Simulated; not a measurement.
# From HSE06 to G0W0: H6PbCI3N (CH3NH3PbI3), part 2 of 3

How far does one-shot GW move the HSE06 gap of H6PbCI3N (CH3NH3PbI3)?

HSE06, then G0W0 on it, plane waves, PAW. Known limits of the many-body steps: finite bands, screening cutoff and k mesh; no spin-orbit coupling in G0W0.

So far. Step 2 (HSE06 levels on the mesh and at listed points): Over mesh and listed points the gap is 2.270 eV, direct, at k = (0.500, 0.500, 0.500).

The structure was built from a prototype and need not be the compound's stable phase.

In doubt: masses and optical values from hybrid runs of this build are listed as unsure, which bears on the screening that GW takes from such a start.

### Step 3. The quasiparticle correction

G0W0 replaces the xc potential by a self-energy built once from the orbitals of the start. Levels are corrected in the window of bands that the input names, at points of the mesh.

This step: G0W0 on HSE06, plane waves, PAW.

Input file input.yaml:

```yaml
crystal:
  lattice:
    - [6.2011612532, 0.0214916833, 0.0032272617]
    - [0.0214916833, 6.2709941061, -0.0028709233]
    - [0.0032272617, -0.0028709233, 6.1090437724]
  atoms:
    - { symbol: C, position: [0.9112110935, 0.9576718953, 0.9996988103] }
    - { symbol: "N", position: [0.126346717, 0.0579547956, 0.0002658709] }
    - { symbol: H, position: [0.9323985377, 0.783606171, 0.9983685453] }
    - { symbol: H, position: [0.2162203099, 1.015149571, 0.8617758637] }
    - { symbol: H, position: [0.823409493, 0.0090650962, 0.8525145161] }
    - { symbol: H, position: [0.118950993, 0.2237687831, 0.0012519658] }
    - { symbol: H, position: [0.8233506839, 0.0072511031, 0.1477688963] }
    - { symbol: H, position: [0.2160093061, 1.0138886177, 0.1381943464] }
    - { symbol: Pb, position: [0.4884799531, 0.4861077303, 0.4999309968] }
    - { symbol: I, position: [0.4222418864, 0.5429610874, -2.66964e-05] }
    - { symbol: I, position: [0.4383537462, -0.0159519279, 0.5001482389] }
    - { symbol: I, position: [-0.0264469183, 0.4177691413, 0.4998244199] }
kpoints:
  mp_grid: { grid: [4, 4, 4] }
hamiltonian:
  xc: hse06
scf:
  occupations: { method: fixed }
gw:
  n_empty_bands: 371
  ecut_chi: 78
  qp_bands: [v4, c4]
  qp_kpoints: band_edges
  screening: { model: contour_deformation }
```

On the command line:

```sh
dft run input.yaml --threads 3 --pin off --max-ram 92160MiB --backend cuda --events-out ev --progress --plain --runs-dir out --devices 1 --max-vram 13GiB  # rebuilt from the run's record
```

Numbers of over 12 decimals in the logs are rounded to 6 here.

Output:

```text
GPUs: using 1 of 1 available (devices: 1).
[...]
GPU FFT provider: cuFFT
GPU libraries: cuBLAS 13.8.2, cuFFT 12.4.0, cuSOLVER 12.3.4
Crystal: 12 atoms, lattice volume = 237.562 Å³
Basis set: ecut = 420 eV, 4641 PW (Γ)
Bands: 52, of which v1, the nominal top of the filled ones, is band 40 counted from 1 (39 counted from 0)
Symmetry: 1 space group operations
[...]
k-points: 36 of 64 (time reversal used)
[...]
GPU buffer pool allocated for 91125 grid points (all kernels)
[...]
SCF iter   1: F=—  HF=-35179.906346 eV  |F-HF|=—  |Δ(HF+E_count)|=         —  Δρ=1.70e-3  dr2=9.10e-3  ethr=1.77e-3  ⟨swp⟩=10.9  Hψ=9061  notcnv=0
[...]
SCF iter   3: F=-35179.906259 eV  HF=-35179.906128 eV  |F-HF|=1.31e-4  |Δ(HF+E_count)|=   2.18e-4  Δρ=2.83e-4  dr2=1.59e-4  ethr=1.27e-6  ⟨swp⟩=3.6  Hψ=5200  notcnv=0
SCF 1 stopped early in 3 iterations: F = -35179.906259 eV  dr2 = 1.59e-4
[...]
GPU FFT provider: cuFFT
GPU libraries: cuBLAS 13.8.2, cuFFT 12.4.0, cuSOLVER 12.3.4
[...]
GPU buffer pool allocated for 91125 grid points (all kernels)
[...]
Frozen-core exchange: fock
SCF iter   1: F=—  HF=-35197.943598 eV  |F-HF|=—  |Δ(HF+E_count)|=         —  Δρ=3.85e-3  dr2=2.94e-2  ethr=1.98e-6  ⟨swp⟩=9.4  Hψ=10026  notcnv=0
[...]
SCF iter   6: F=-35197.946081 eV  HF=-35197.946085 eV  |F-HF|=4.54e-6  |Δ(HF+E_count)|=   3.16e-6  Δρ=2.74e-5  dr2=5.66e-6  ethr=2.25e-8  ⟨swp⟩=4.0  Hψ=5769  notcnv=0
SCF 2 stopped early in 6 iterations: F = -35197.946081 eV  dr2 = 5.66e-6
[...]
hybrid outer 1: dexx = +1.256e-2 eV, tail = 4.57e-5 eV
GPU FFT provider: cuFFT
GPU libraries: cuBLAS 13.8.2, cuFFT 12.4.0, cuSOLVER 12.3.4
GPU buffer pool allocated for 91125 grid points (all kernels)
[...]
Frozen-core exchange: fock
SCF iter   1: F=—  HF=-35197.945873 eV  |F-HF|=—  |Δ(HF+E_count)|=         —  Δρ=2.84e-5  dr2=2.28e-6  ethr=2.85e-7  ⟨swp⟩=5.3  Hψ=4841  notcnv=0
[...]
SCF iter   4: F=-35197.945874 eV  HF=-35197.945874 eV  |F-HF|=4.37e-11  |Δ(HF+E_count)|=   3.08e-8  Δρ=2.15e-6  dr2=3.74e-9  ethr=1.36e-10  ⟨swp⟩=3.6  Hψ=5088  notcnv=0
SCF 3 converged in 4 iterations: F = -35197.945874 eV  dr2 = 3.74e-9
[...]
NSCF: frozen V_eff on 36 k-points
Exchange-term sweep: 0 of 36 (spin, k) points
Exchange-term sweep: 2 of 36 (spin, k) points
Exchange-term sweep: 4 of 36 (spin, k) points
Exchange-term sweep: 6 of 36 (spin, k) points
Exchange-term sweep: 8 of 36 (spin, k) points
Exchange-term sweep: 9 of 36 (spin, k) points
Exchange-term sweep: 11 of 36 (spin, k) points
Exchange-term sweep: 13 of 36 (spin, k) points
Exchange-term sweep: 15 of 36 (spin, k) points
Exchange-term sweep: 17 of 36 (spin, k) points
Exchange-term sweep: 18 of 36 (spin, k) points
Exchange-term sweep: 20 of 36 (spin, k) points
Exchange-term sweep: 22 of 36 (spin, k) points
Exchange-term sweep: 24 of 36 (spin, k) points
Exchange-term sweep: 26 of 36 (spin, k) points
Exchange-term sweep: 27 of 36 (spin, k) points
Exchange-term sweep: 29 of 36 (spin, k) points
Exchange-term sweep: 31 of 36 (spin, k) points
Exchange-term sweep: 33 of 36 (spin, k) points
Exchange-term sweep: 35 of 36 (spin, k) points
Exchange-term sweep: 36 of 36 (spin, k) points
G₀W₀ screening: q 1/36
[... further progress lines ...]
[...]
Free energy (F): -35197.945874 eV
Frozen-core exchange: fock
[...]
Internal energy: -35197.945874 eV  (E = F + TS)
E sigma→0 (E₀):  -35197.945874 eV
Fermi energy:    3.547620 eV
[...]
--- Band table (eV; the first three rows and the last of 36) ---
  k-point 0: bands = [... 36 lower, 1.8556, 1.9206, 2.0751, 2.1685, 7.8273, 8.5878, 8.5988, 8.9984, ... 3 higher]
  k-point 1: bands = [... 36 lower, 1.8351, 1.9414, 2.0933, 2.2399, 8.0360, 8.3323, 8.5869, 9.2441, ... 3 higher]
  k-point 2: bands = [... 36 lower, 1.8962, 2.0187, 2.0957, 2.7478, 6.7181, 8.4868, 9.2059, 9.3827, ... 3 higher]
  k-point 35: bands = [... 36 lower, 2.2055, 2.4546, 2.4864, 3.5476, 5.7536, 5.8518, 6.1200, 8.6656, ... 3 higher]
  guard bands above this table: 5 of the run's 52 bands. The solve was not asked for them (output.publish_guard_bands: true or output.eigenvalues: true publishes all)
--- G₀W₀: contour deformation, 6 samples at zero and on the imaginary axis and 2 off it, 64 q-points, 371 empty bands' worth ---
  eigenvalues of the whole cell's RPA ε∞ on this k-mesh (on a slab, of 1 + 4πα/V) = 4.9171, 4.9661, 5.1168; static W/v taken at q = 0 is 0.200030
  gw.qp_kpoints: band_edges: 19 of 36 stored k-points solved, in 1 pass; an edge of the gap read off the rows below is read off those points alone
    valence top: of the k-points left out ik 24 came nearest to being solved in a further pass, in band 40 (counted from 1, as in the quasiparticle table): it holds the edge there only if its correction is more favourable than any solved in that band by at least 0.549 eV; those differ by 0.208 eV
    conduction bottom: of the k-points left out ik 16 came nearest to being solved in a further pass, in band 41 (counted from 1, as in the quasiparticle table): it holds the edge there only if its correction is more favourable than any solved in that band by at least 0.475 eV; those differ by 0.145 eV
    ik  band        ε_KS         Σx   Σc(E_QP)       V_xc       Z   E_QP_lin       E_QP  E_QP is
     0    37      1.8556   -17.0692     2.0027   -14.6535  0.7739     1.4389     1.4425  root
     0    38      1.9206   -17.0678     1.9544   -14.7236  0.7737     1.5276     1.5308  root
     0    39      2.0751   -17.0772     1.9891   -14.6824  0.7727     1.6658     1.6693  root
     0    40      2.1685   -17.0802     1.9754   -14.7024  0.7725     1.7627     1.7662  root
     0    41      7.8273    -4.4496    -3.2494    -7.9183  0.8294     8.0473     8.0466  root
     0    42      8.5878    -5.8888    -3.4317    -9.5112  0.7988     8.7792     8.7785  root
     0    43      8.5988    -5.9783    -3.4565    -9.6587  0.7993     8.8237     8.8227  root
     0    44      8.9984    -4.1265    -3.2906    -7.5694  0.8177     9.1511     9.1507  root
     1    37      1.8351   -17.0990     1.9927   -14.7110  0.7740     1.4365     1.4398  root
     1    38      1.9414   -17.0423     1.9410   -14.6917  0.7763     1.5284     1.5318  root
     1    39      2.0933   -17.0461     1.9598   -14.6843  0.7731     1.6878     1.6913  root
     1    40      2.2399   -17.0486     1.8182   -14.8545  0.7766     1.8611     1.8639  root
     1    41      8.0360    -8.3843    -3.4324   -12.1542  0.7875     8.3761     8.3734  root
     1    42      8.3323    -5.0034    -3.3264    -8.5730  0.8201     8.5764     8.5755  root
     1    43      8.5869    -6.3913    -3.4713   -10.0946  0.7946     8.8200     8.8188  root
     1    44      9.2441    -4.1168    -3.3161    -7.5855  0.8163     9.3972     9.3968  root
     2    37      1.8962   -17.2622     2.0037   -14.8627  0.7755     1.4972     1.5004  root
     2    38      2.0187   -16.8894     1.9947   -14.4546  0.7750     1.5745     1.5786  root
     2    39      2.0957   -17.0142     1.9978   -14.6024  0.7716     1.6780     1.6817  root
     2    40      2.7478   -17.4647     1.2581   -15.9730  0.7890     2.5133     2.5141  root
     2    41      6.7181    -8.8940    -3.1563   -12.4149  0.7992     7.0850     7.0828  root
     2    42      8.4868    -6.9809    -3.5013   -10.7254  0.7891     8.7313     8.7300  root
     2    43      9.2059    -3.9922    -3.2913    -7.4369  0.8219     9.3597     9.3593  root
     2    44      9.3827    -4.3913    -3.3581    -7.9805  0.8199     9.6147     9.6138  root
     7    37      1.6304   -16.7002     2.0269   -14.2517  0.7681     1.2046     1.2088  root
     7    38      1.9982   -17.1598     1.9778   -14.7835  0.7745     1.5964     1.5997  root
     7    39      2.0835   -16.9924     1.9924   -14.5814  0.7726     1.6611     1.6649  root
     7    40      2.6954   -17.2753     1.3341   -15.6661  0.7889     2.4190     2.4203  root
     7    41      6.3340    -8.7354    -3.0900   -12.1672  0.8007     6.6776     6.6758  root
     7    42      8.5464    -4.6613    -3.3302    -8.2533  0.8205     8.8093     8.8082  root
     7    43      8.9318    -7.0861    -3.5939   -10.9328  0.7830     9.1861     9.1846  root
     7    44      9.3867    -5.8920    -3.5364    -9.7645  0.8061     9.7249     9.7228  root
     8    37      1.7405   -16.8762     2.0527   -14.4035  0.7700     1.3165     1.3205  root
     8    38      1.9132   -17.1982     1.9063   -14.9069  0.7784     1.5252     1.5282  root
     8    39      2.1275   -17.0586     1.9362   -14.7199  0.7751     1.7217     1.7251  root
     8    40      2.7966   -17.1970     1.2422   -15.6872  0.7905     2.5278     2.5289  root
     8    41      6.1573    -8.7651    -3.0384   -12.1371  0.8024     6.4926     6.4909  root
     8    42      7.9217    -8.7344    -3.4144   -12.4931  0.7857     8.2688     8.2661  root
     8    43      8.9183    -5.1446    -3.4411    -8.8834  0.8137     9.2176     9.2160  root
     8    44      9.3146    -6.1866    -3.6158   -10.1536  0.7987     9.6678     9.6657  root
[...]
34    41      5.9472    -8.6678    -2.9868   -11.9696  0.8052     6.2637     6.2623  root
    34    42      6.0229    -8.5629    -2.9791   -11.8637  0.8061     6.3461     6.3446  root
    34    43      7.7934    -8.6942    -3.3690   -12.3998  0.7881     8.1324     8.1300  root
    34    44      8.9023    -4.3031    -3.3820    -7.9806  0.8224     9.1991     9.1978  root
    35    37      2.2055   -17.3761     1.9024   -15.0826  0.7804     1.8114     1.8144  root
    35    38      2.4546   -17.3221     1.9149   -15.0028  0.7782     2.0470     2.0502  root
    35    39      2.4864   -17.3872     1.8955   -15.1033  0.7784     2.0951     2.0980  root
    35    40      3.5476   -16.8539     0.6394   -16.0197  0.8003     3.3523     3.3528  root
    35    41      5.7536    -8.4725    -2.9663   -11.7418  0.8069     6.0578     6.0566  root
    35    42      5.8518    -8.3244    -2.9991   -11.6400  0.8081     6.1698     6.1684  root
    35    43      6.1200    -8.6076    -2.9844   -11.9052  0.8060     6.4347     6.4333  root
    35    44      8.6656    -4.3512    -3.3420    -7.9923  0.8244     8.9661     8.9647  root
```

Wall time 6.8 min (1 × NVIDIA H100 80GB HBM3 (shared by 6 runs) with 3 threads of AMD EPYC 7R13 (Zen 3), shared host); peak memory 4.1 GiB.

This step gave:

- bands summed: 411
- RPA ε∞ on this mesh (eigenvalues): 4.917, 4.966, 5.117
- plane waves in the screening matrix: 375
- q-points in the mesh: 64
- G0W0 gap over the corrected points: 2.704 eV
- k of the valence top: -0.5, -0.5, -0.5
- k of the conduction bottom: -0.5, -0.5, -0.5
- starting gap on the mesh: 2.206 eV
- Z at the valence top: 0.8003
- Z at the conduction bottom: 0.8069
- least direct G0W0 gap over the corrected points: 2.704 eV

Over 19 of 36 irreducible mesh points the G0W0 gap is 2.704 eV, direct, at k = (-0.500, -0.500, -0.500). The HSE06 gap of this run on the mesh is 2.206 eV. The two states that bound the G0W0 gap lie that far apart at the start, so the correction of the gap is 2.704 − 2.206 = +0.498 eV. The start of this run differs from the step before in mesh (2×2×2 and 4×4×4).

Labels follow the order of the start: v1 is the top filled band, c1 the lowest empty one; levels that stay degenerate share a row, the window can cut a multiplet, doubted levels are not marked in this list, bands outside the window were not corrected, and the list may be a part of the corrected levels. Levels before and after the correction, in eV, zero at the valence-band top of each column:

|  | conduction bottom | valence top |
| --- | --- | --- |
| HSE06 | 2.21 | 0.00 |
| G0W0 | 2.70 | 0.00 |

|  | level | occupation | energy (eV) |
| --- | --- | --- | --- |
| HSE06 | (-0.5 -0.5 -0.5) v4 | 2 | -1.342 |
| HSE06 | (-0.5 -0.5 -0.5) v3 | 2 | -1.093 |
| HSE06 | (-0.5 -0.5 -0.5) v2 | 2 | -1.061 |
| HSE06 | (-0.5 -0.5 -0.5) v1 | 2 | 0.000 |
| HSE06 | (-0.5 -0.5 -0.5) c1 | 0 | 2.206 |
| HSE06 | (-0.5 -0.5 -0.5) c2 | 0 | 2.304 |
| HSE06 | (-0.5 -0.5 -0.5) c3 | 0 | 2.572 |
| HSE06 | (-0.5 -0.5 -0.5) c4 | 0 | 5.118 |
| G0W0 | (-0.5 -0.5 -0.5) v4 | 2 | -1.538 |
| G0W0 | (-0.5 -0.5 -0.5) v3 | 2 | -1.303 |
| G0W0 | (-0.5 -0.5 -0.5) v2 | 2 | -1.255 |
| G0W0 | (-0.5 -0.5 -0.5) v1 | 2 | 0.000 |
| G0W0 | (-0.5 -0.5 -0.5) c1 | 0 | 2.704 |
| G0W0 | (-0.5 -0.5 -0.5) c2 | 0 | 2.816 |
| G0W0 | (-0.5 -0.5 -0.5) c3 | 0 | 3.080 |
| G0W0 | (-0.5 -0.5 -0.5) c4 | 0 | 5.612 |

The parts of the quasiparticle energy for the two states that bound the G0W0 gap, in eV on the run's own scale (QP = start + Σx + Σc − Vxc, with Σc at the quasiparticle energy):

| edge | k | band | start | Σx | Σc | Vxc | Z | QP |
| --- | --- | --- | --- | --- | --- | --- | --- | --- |
| valence top | (-0.500, -0.500, -0.500) | 40 | 3.548 | −16.854 | 0.639 | −16.020 | 0.800 | 3.353 |
| conduction bottom | (-0.500, -0.500, -0.500) | 41 | 5.754 | −8.473 | −2.966 | −11.742 | 0.807 | 6.057 |

For a hybrid start, Vxc holds its share of exact exchange.

(Part 2 of 3 ends here.)

[Paths, hosts, dates, memory and timing lines, banners, echoed tables and standing remarks are left out of the program output.]

[Logs are printed without paths, hosts, clocks, repeated set-up lines and the standing remarks that a program may print on its own settings, such as how far it seeks lower states.]

[Runs of the session that timed out or met a known fault of the program may be left out.]

[Cells called generated may have been cut or substituted from an entry of the Crystallography Open Database or the Materials Project.]

[Hosts, paths, dates, database ids (printed as entryN), source tags and the programs' standing remarks are cut or masked in the printed files.]

[Where an RPA ε∞ is given, it is that of the G0W0 mesh and is not shown converged in it. Names of k-points follow the symmetry that the program found, which can be lower than the space group named. Band edges on a path are those of the sampled points; other points can move an edge, and change direct to indirect where valleys lie close.]

[Hybrid gaps are those of their k-mesh and are not shown converged in it.]
